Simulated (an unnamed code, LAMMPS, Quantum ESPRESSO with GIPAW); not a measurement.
# 17O and 91Zr NMR of a model of amorphous zirconia, part 2 of 3

LAMMPS, the unnamed code and Quantum ESPRESSO with GIPAW; PBE.

So far: A classical quench; Relaxation by DFT.

## Step 3: Field gradients

Quadrupolar couplings follow from the ground-state density, with its shape near the nuclei restored by PAW, so they come from a single point.

This step: DFT, PBE, plane waves, PAW, scalar-relativistic, field gradients; PAW set soft_1, on the relaxed atoms.

The input, input.yaml:

```yaml
crystal:
  lattice:
    - [7.71150766, -0.13280202, 0.07515648]
    - [-0.13280202, 7.70017286, -0.10580856]
    - [0.07515648, -0.10580856, 7.80976897]
  atoms:
    - { symbol: Zr, position: [0.99684624, 0.26400643, 0.64609779] }
    - { symbol: Zr, position: [0.53449295, 0.76943144, 0.14024653] }
[... 28 atom lines left out ...]
    - { symbol: O, position: [0.61680488, -0.011682, 0.57352569] }
    - { symbol: O, position: [0.36125033, 0.88465332, 0.31129502] }
    - { symbol: O, position: [0.38125395, 0.55319959, 0.26012503] }
    - { symbol: O, position: [0.20905573, 0.24045431, 0.81001592] }
    - { symbol: O, position: [0.22459766, 0.8677442, 0.68824612] }
    - { symbol: O, position: [0.51296109, 0.95847946, 0.93823929] }
  symmetry: { detect: false }
kpoints:
  mp_grid: { grid: [2, 2, 2] }
scf:
  occupations: { method: fixed }
hamiltonian:
  xc: pbe
  pseudopotentials: { kind: paw, frozen_core: stored, paw: { folder: soft_1 } }
output:
  forces: true
  stress: true
  efg: { quadrupole_moments_barn: { Zr: -0.176, O: -0.02558 } }
  write_density: true
  write_potential: true
  elf: true
  volumetric_format: npy
```

The run is started by

```console
$ dft run input.yaml --threads 4 --pin off --max-ram 16384MiB --backend cpu --events-out ev --progress --plain --runs-dir out
```

Output:

```text
[... set-up, SCF cycles and energies left out ...]
--- PAW observables at the nuclei: V_zz in 10²¹ V/m², potentials from the cell's mean, atoms counted from 1 ---
  atom   1  Zr V_zz =   +14.996678   η = 0.5284   by run symmetry: not_imposed   C_q = -63.8208 MHz
            electrostatic potential = -5923.865433 V   contact ρ = none
  atom   2  Zr V_zz =    +9.323574   η = 0.9106   by run symmetry: not_imposed   C_q = -39.6780 MHz
            electrostatic potential = -5923.917624 V   contact ρ = none
  atom   3  Zr V_zz =    +6.605274   η = 0.4659   by run symmetry: not_imposed   C_q = -28.1098 MHz
            electrostatic potential = -5924.041537 V   contact ρ = none
  atom   4  Zr V_zz =    +7.396405   η = 0.6195   by run symmetry: not_imposed   C_q = -31.4766 MHz
            electrostatic potential = -5923.973010 V   contact ρ = none
  atom   5  Zr V_zz =    -7.760205   η = 0.9525   by run symmetry: not_imposed   C_q = +33.0248 MHz
            electrostatic potential = -5924.307873 V   contact ρ = none
  atom   6  Zr V_zz =    +4.204376   η = 0.8395   by run symmetry: not_imposed   C_q = -17.8924 MHz
            electrostatic potential = -5923.954703 V   contact ρ = none
  atom   7  Zr V_zz =   +10.649043   η = 0.2832   by run symmetry: not_imposed   C_q = -45.3187 MHz
            electrostatic potential = -5923.995434 V   contact ρ = none
  atom   8  Zr V_zz =    -9.077766   η = 0.6297   by run symmetry: not_imposed   C_q = +38.6319 MHz
            electrostatic potential = -5923.561769 V   contact ρ = none
  atom   9  Zr V_zz =    +9.073232   η = 0.7172   by run symmetry: not_imposed   C_q = -38.6126 MHz
            electrostatic potential = -5923.835724 V   contact ρ = none
  atom  10  Zr V_zz =    -7.501520   η = 0.4245   by run symmetry: not_imposed   C_q = +31.9239 MHz
            electrostatic potential = -5924.038958 V   contact ρ = none
  atom  11  Zr V_zz =   -14.728914   η = 0.4308   by run symmetry: not_imposed   C_q = +62.6813 MHz
            electrostatic potential = -5923.548113 V   contact ρ = none
  atom  12  Zr V_zz =   +15.928743   η = 0.4417   by run symmetry: not_imposed   C_q = -67.7873 MHz
            electrostatic potential = -5923.808350 V   contact ρ = none
  atom  13  O  V_zz =    +1.998765   η = 0.0489   by run symmetry: not_imposed   C_q = -1.2363 MHz
            electrostatic potential = -625.965768 V   contact ρ = none
  atom  14  O  V_zz =    -1.964753   η = 0.8060   by run symmetry: not_imposed   C_q = +1.2152 MHz
            electrostatic potential = -625.876978 V   contact ρ = none
  atom  15  O  V_zz =    -2.361196   η = 0.7903   by run symmetry: not_imposed   C_q = +1.4605 MHz
            electrostatic potential = -626.552902 V   contact ρ = none
  atom  16  O  V_zz =    -1.152061   η = 0.7908   by run symmetry: not_imposed   C_q = +0.7126 MHz
            electrostatic potential = -626.110634 V   contact ρ = none
  atom  17  O  V_zz =    -4.193035   η = 0.9908   by run symmetry: not_imposed   C_q = +2.5935 MHz
            electrostatic potential = -626.128284 V   contact ρ = none
  atom  18  O  V_zz =    -2.515335   η = 0.8845   by run symmetry: not_imposed   C_q = +1.5558 MHz
            electrostatic potential = -626.628072 V   contact ρ = none
  atom  19  O  V_zz =    -2.014707   η = 0.5271   by run symmetry: not_imposed   C_q = +1.2461 MHz
            electrostatic potential = -625.412644 V   contact ρ = none
  atom  20  O  V_zz =    -1.879125   η = 0.8233   by run symmetry: not_imposed   C_q = +1.1623 MHz
            electrostatic potential = -625.941956 V   contact ρ = none
  atom  21  O  V_zz =    -1.597444   η = 0.1561   by run symmetry: not_imposed   C_q = +0.9881 MHz
            electrostatic potential = -625.855732 V   contact ρ = none
  atom  22  O  V_zz =    -2.922964   η = 0.5521   by run symmetry: not_imposed   C_q = +1.8079 MHz
            electrostatic potential = -626.122463 V   contact ρ = none
  atom  23  O  V_zz =    -3.599189   η = 0.5851   by run symmetry: not_imposed   C_q = +2.2262 MHz
            electrostatic potential = -626.304531 V   contact ρ = none
  atom  24  O  V_zz =    -1.168060   η = 0.4793   by run symmetry: not_imposed   C_q = +0.7225 MHz
            electrostatic potential = -626.114851 V   contact ρ = none
  atom  25  O  V_zz =    +2.909859   η = 0.6458   by run symmetry: not_imposed   C_q = -1.7998 MHz
[...]
atom  26  O  V_zz =    -2.632522   η = 0.8225   by run symmetry: not_imposed   C_q = +1.6283 MHz
[...]
atom  27  O  V_zz =    -2.371758   η = 0.8566   by run symmetry: not_imposed   C_q = +1.4670 MHz
[...]
atom  28  O  V_zz =    +1.900735   η = 0.9511   by run symmetry: not_imposed   C_q = -1.1756 MHz
[...]
atom  29  O  V_zz =    +4.840792   η = 0.9266   by run symmetry: not_imposed   C_q = -2.9941 MHz
            electrostatic potential = -625.968184 V   contact ρ = none
  atom  30  O  V_zz =    +1.612086   η = 0.8637   by run symmetry: not_imposed   C_q = -0.9971 MHz
            electrostatic potential = -625.972342 V   contact ρ = none
  atom  31  O  V_zz =    -2.473790   η = 0.9696   by run symmetry: not_imposed   C_q = +1.5301 MHz
            electrostatic potential = -626.640699 V   contact ρ = none
  atom  32  O  V_zz =    -3.053252   η = 0.5392   by run symmetry: not_imposed   C_q = +1.8885 MHz
            electrostatic potential = -626.258145 V   contact ρ = none
  atom  33  O  V_zz =    -2.043293   η = 0.8402   by run symmetry: not_imposed   C_q = +1.2638 MHz
            electrostatic potential = -625.879067 V   contact ρ = none
  atom  34  O  V_zz =    -3.505433   η = 0.1978   by run symmetry: not_imposed   C_q = +2.1682 MHz
            electrostatic potential = -626.201909 V   contact ρ = none
  atom  35  O  V_zz =    -1.860266   η = 0.4874   by run symmetry: not_imposed   C_q = +1.1506 MHz
            electrostatic potential = -625.555330 V   contact ρ = none
  atom  36  O  V_zz =    +2.745239   η = 0.1013   by run symmetry: not_imposed   C_q = -1.6980 MHz
            electrostatic potential = -626.176287 V   contact ρ = none
--- Band table (eV; the first three rows and the last of 8) ---
[...]
```

Wall time 24 s (4 threads of Intel Xeon Platinum 8259CL at 2.50GHz (Skylake/Cascade Lake), shared host); peak memory 2 GiB; 89 s of CPU time.

The largest coupling is 67.8 MHz, on Zr12 (Zr[6]).

ELF in the ac plane at fractional y = 0.083, with atoms of Zr and O within 0.2 Å of it. It is the smooth field of the valence electrons, not physical close to the nuclei.

Values, 12 rows by 16 columns, each cell a mean:
```
0.09 0.11 0.12 0.06 0.04 0.03 0.14 0.42 0.49 0.27 0.51 0.63 0.37 0.49 0.69 0.45
0.35 0.04 0.10 0.18 0.11 0.08 0.19 0.22 0.25 0.18 0.08 0.15 0.58 0.75 0.65 0.79
0.31 0.06 0.15 0.20 0.13 0.55 0.72 0.67 0.40 0.06 0.04 0.11 0.57 0.79 0.77 0.75
0.06 0.03 0.06 0.07 0.13 0.69 0.50 0.56 0.59 0.21 0.32 0.14 0.10 0.33 0.36 0.20
0.25 0.19 0.06 0.03 0.06 0.29 0.54 0.49 0.30 0.63 0.74 0.52 0.14 0.04 0.10 0.20
0.75 0.71 0.31 0.05 0.19 0.37 0.30 0.12 0.25 0.67 0.73 0.56 0.15 0.10 0.51 0.74
0.53 0.78 0.38 0.07 0.14 0.34 0.36 0.14 0.06 0.22 0.32 0.19 0.04 0.14 0.67 0.73
0.71 0.45 0.42 0.60 0.49 0.14 0.08 0.04 0.02 0.02 0.06 0.12 0.09 0.06 0.38 0.70
0.13 0.30 0.74 0.44 0.70 0.38 0.06 0.05 0.03 0.08 0.36 0.55 0.48 0.19 0.05 0.14
0.09 0.18 0.54 0.68 0.69 0.25 0.20 0.24 0.09 0.09 0.36 0.55 0.54 0.33 0.05 0.03
0.36 0.52 0.41 0.24 0.12 0.09 0.22 0.18 0.08 0.13 0.38 0.44 0.28 0.10 0.03 0.06
0.25 0.56 0.57 0.32 0.07 0.03 0.06 0.15 0.20 0.34 0.72 0.77 0.63 0.13 0.10 0.06
```
Columns run along a (7.7 Å), rows up along c (7.8 Å). Atoms in or near the plane, at fractional coordinates: Zr at (0.21, 0.27), Zr at (0.42, 0.71), O at (0.88, 0.84), O at (0.01, 0.46).

Electrostatic potential energy in the ac plane at fractional y = 0.083, with atoms of Zr and O within 0.2 Å of it. With pseudopotentials it is smooth inside the atoms' cores, unlike the true potential.

Ten even steps from '0' (-45 eV) to '9' (16 eV), each cell a mean:
```
9999999999998521268999
9999999999998765677679
9999999888889888884238
9999998755678999983237
9999997510147999996458
9999987200026899999999
8999987200026999999999
8999997410147999999998
8999998754578889999998
7899999888899889999998
3589999999999999999984
1379999999999999999962
2378888999999999999973
6776446899999999999997
9862002689999999999999
9840000589999999999999
9840001589999999999999
9873113689999998999999
9987557899999877789999
9998888999998643478999
9999999999997410158999
9999999999997300048999
```
Columns run along a (7.7 Å; values clipped at the 3rd and 97th percentile), rows up along c (7.8 Å). Atoms in or near the plane, at fractional coordinates: Zr at (0.21, 0.27), Zr at (0.42, 0.71), O at (0.88, 0.84), O at (0.01, 0.46).

## Step 4: The SCF step for GIPAW

gipaw.x reads the ground state of pw.x, so the SCF is repeated there with files that carry the core reconstruction and a tight threshold.

A patched development version of Quantum ESPRESSO. The PAW files were made with ld1.x from the pslibrary 1.0.0 recipes, with GIPAW reconstruction switched on.

The input, scf.in:

```
&control
  calculation = 'scf'
  prefix = 'x'
  outdir = './tmp/'
  pseudo_dir = './'
/
&system
  ibrav = 0
  nat = 36
  ntyp = 2
  ecutwfc = 50
  ecutrho = 330
  nbnd = 144
  nosym = .true.
/
&electrons
  conv_thr = 1.0d-09
  mixing_beta = 0.7
  electron_maxstep = 100
/
ATOMIC_SPECIES
  Zr 91.224 Zr.pbe-spn-kjpaw_psl.1.0.0-gipaw.UPF
  O 15.999 O.pbe-n-kjpaw_psl.1.0.0-gipaw.UPF
CELL_PARAMETERS angstrom
  7.71150766 -0.13280202 0.07515648
  -0.13280202 7.70017286 -0.10580856
  0.07515648 -0.10580856 7.80976897
ATOMIC_POSITIONS crystal
  Zr 0.99684624 0.26400643 0.64609779
  Zr 0.53449295 0.76943144 0.14024653
  Zr 0.80856590 0.87667042 0.44474433
  Zr 0.25300687 0.68128498 0.48147955
  Zr 0.69005029 0.14437220 0.02103405
  Zr 0.21319195 0.09772485 0.26646653
  Zr 0.93376988 0.54328039 0.17796536
  Zr 0.54987748 0.38958436 0.38172012
  Zr 0.42013894 0.07756046 0.71167819
  Zr 0.30256009 0.40438881 -0.00143593
  Zr 0.02170902 0.82560392 0.87248713
  Zr 0.65945634 0.56081683 0.75872124
  O 0.42886761 0.23055217 0.16199242
  O 0.74730884 0.34345866 0.19846176
  O 0.10891672 0.96557747 0.06761247
  O 0.72011277 0.96858959 0.20924831
  O 0.87906731 0.10651583 0.84183821
  O 0.11276562 0.48491833 0.57412756
  O 0.00679920 0.08265017 0.45627793
  O 0.10626934 0.59470379 0.96891939
  O 0.79149477 0.67110553 -0.01071958
  O 0.03234159 0.72706711 0.34106646
  O 0.37064571 0.21784160 0.49020308
  O 0.45970970 0.61287803 0.93463459
  O 0.54923849 0.29917148 0.85133702
  O 0.84524280 0.74643780 0.67212834
  O 0.48064375 0.58017413 0.57967060
  O 0.10337880 0.33454971 0.17894388
  O 0.75933942 0.37650002 0.58762499
  O 0.70193097 0.65302659 0.32053061
  O 0.61680488 -0.01168200 0.57352569
  O 0.36125033 0.88465332 0.31129502
  O 0.38125395 0.55319959 0.26012503
  O 0.20905573 0.24045431 0.81001592
  O 0.22459766 0.86774420 0.68824612
  O 0.51296109 0.95847946 0.93823929
K_POINTS automatic
  2 2 2 1 1 1
```

The run is started by

```console
$ mpirun -np 4 pw.x -nk 2 -in scf.in > scf.out
```

Output:

```text
bravais-lattice index     =            0
     lattice parameter (alat)  =      14.5755  a.u.
     unit-cell volume          =    3127.7058 (a.u.)^3
     number of atoms/cell      =           36
     number of atomic types    =            2
     number of electrons       =       288.00
     number of Kohn-Sham states=          144
     kinetic-energy cutoff     =      50.0000  Ry
     charge density cutoff     =     330.0000  Ry
     scf convergence threshold =      1.0E-09
     mixing beta               =       0.7000
     number of iterations used =            8  plain     mixing
     Exchange-correlation= SLA-PW-PBX-PBC
                           (   1   4   3   4   0   0   0)
[...]
Zr               12.00    91.22400     Zr( 1.00)
     O                 6.00    15.99900     O ( 1.00)

     No symmetry found
[...]
number of k points=     4
[...]
Dense  grid:   316611 G-vectors     FFT dimensions: (  90,  90,  90)

     Smooth grid:   149397 G-vectors     FFT dimensions: (  72,  72,  72)

     Check: negative core charge=   -0.000005

     Initial potential from superposition of free atoms

     starting charge     287.9742, renormalised to     288.0000
     Starting wfcs are  252 randomized atomic wfcs

     Self-consistent Calculation

     iteration #  1     ecut=    50.00 Ry     beta= 0.70
     Davidson diagonalization with overlap
     ethr =  1.00E-02,  avg # of iterations =  1.0

     total energy              =   -4683.45908243 Ry
     estimated scf accuracy    <      14.57653192 Ry

     iteration #  2     ecut=    50.00 Ry     beta= 0.70
     Davidson diagonalization with overlap
     ethr =  5.06E-03,  avg # of iterations =  6.0

     total energy              =   -4689.14513122 Ry
     estimated scf accuracy    <      19.05841694 Ry

     iteration #  3     ecut=    50.00 Ry     beta= 0.70
     Davidson diagonalization with overlap
     ethr =  5.06E-03,  avg # of iterations =  2.0

     total energy              =   -4688.71537136 Ry
     estimated scf accuracy    <       3.62585994 Ry

     iteration #  4     ecut=    50.00 Ry     beta= 0.70
     Davidson diagonalization with overlap
     ethr =  1.26E-03,  avg # of iterations =  6.0

     total energy              =   -4691.79766466 Ry
     estimated scf accuracy    <       2.89103867 Ry

     iteration #  5     ecut=    50.00 Ry     beta= 0.70
     Davidson diagonalization with overlap
     ethr =  1.00E-03,  avg # of iterations =  1.0

     total energy              =   -4691.38087974 Ry
     estimated scf accuracy    <       1.37261008 Ry

     iteration #  6     ecut=    50.00 Ry     beta= 0.70
     Davidson diagonalization with overlap
     ethr =  4.77E-04,  avg # of iterations =  2.0

     total energy              =   -4691.54832118 Ry
     estimated scf accuracy    <       0.30135040 Ry

[...]
total energy              =   -4691.66136318 Ry
[...]
iteration # 46     ecut=    50.00 Ry     beta= 0.70
     Davidson diagonalization with overlap
     ethr =  8.82E-12,  avg # of iterations =  5.8

     total energy              =   -4691.66136319 Ry
     estimated scf accuracy    <          4.1E-09 Ry

     iteration # 47     ecut=    50.00 Ry     beta= 0.70
     Davidson diagonalization with overlap
     ethr =  1.42E-12,  avg # of iterations =  6.8

     total energy              =   -4691.66136319 Ry
     estimated scf accuracy    <          3.0E-09 Ry

     iteration # 48     ecut=    50.00 Ry     beta= 0.70
     Davidson diagonalization with overlap
     ethr =  1.03E-12,  avg # of iterations =  2.0

     End of self-consistent calculation
     [one-electron energies left out]

!    total energy              =   -4691.66136319 Ry
     total all-electron energy =    -89988.654203 Ry
     estimated scf accuracy    <          8.9E-10 Ry

     The total energy is the sum of the following terms:
     one-electron contribution =    -486.03248102 Ry
     hartree contribution      =     416.08075393 Ry
     xc contribution           =    -396.14225274 Ry
     ewald contribution        =   -1475.40655482 Ry
     one-center paw contrib.   =   -2750.16082854 Ry

     convergence has been achieved in  48 iterations
[...]
JOB DONE.
```

(Continued in part 3 of 3.)

[Banner, clock, file and message-heading lines were taken out of the pw.x and gipaw.x logs.]

[Logs are printed without paths, hosts, clocks, repeated set-up lines and the standing remarks that a program may print on its own settings, such as how far it seeks lower states.]

[Hosts, paths, dates, database ids (printed as entryN), source tags and the programs' standing remarks are cut or masked in the printed files.]

[Where a shifted k mesh is named, it is that of the shielding runs; field gradients and relaxations by the unnamed code can have run on the unshifted mesh.]

[This study's Quantum ESPRESSO runs used a patched development version (8.0dev).]
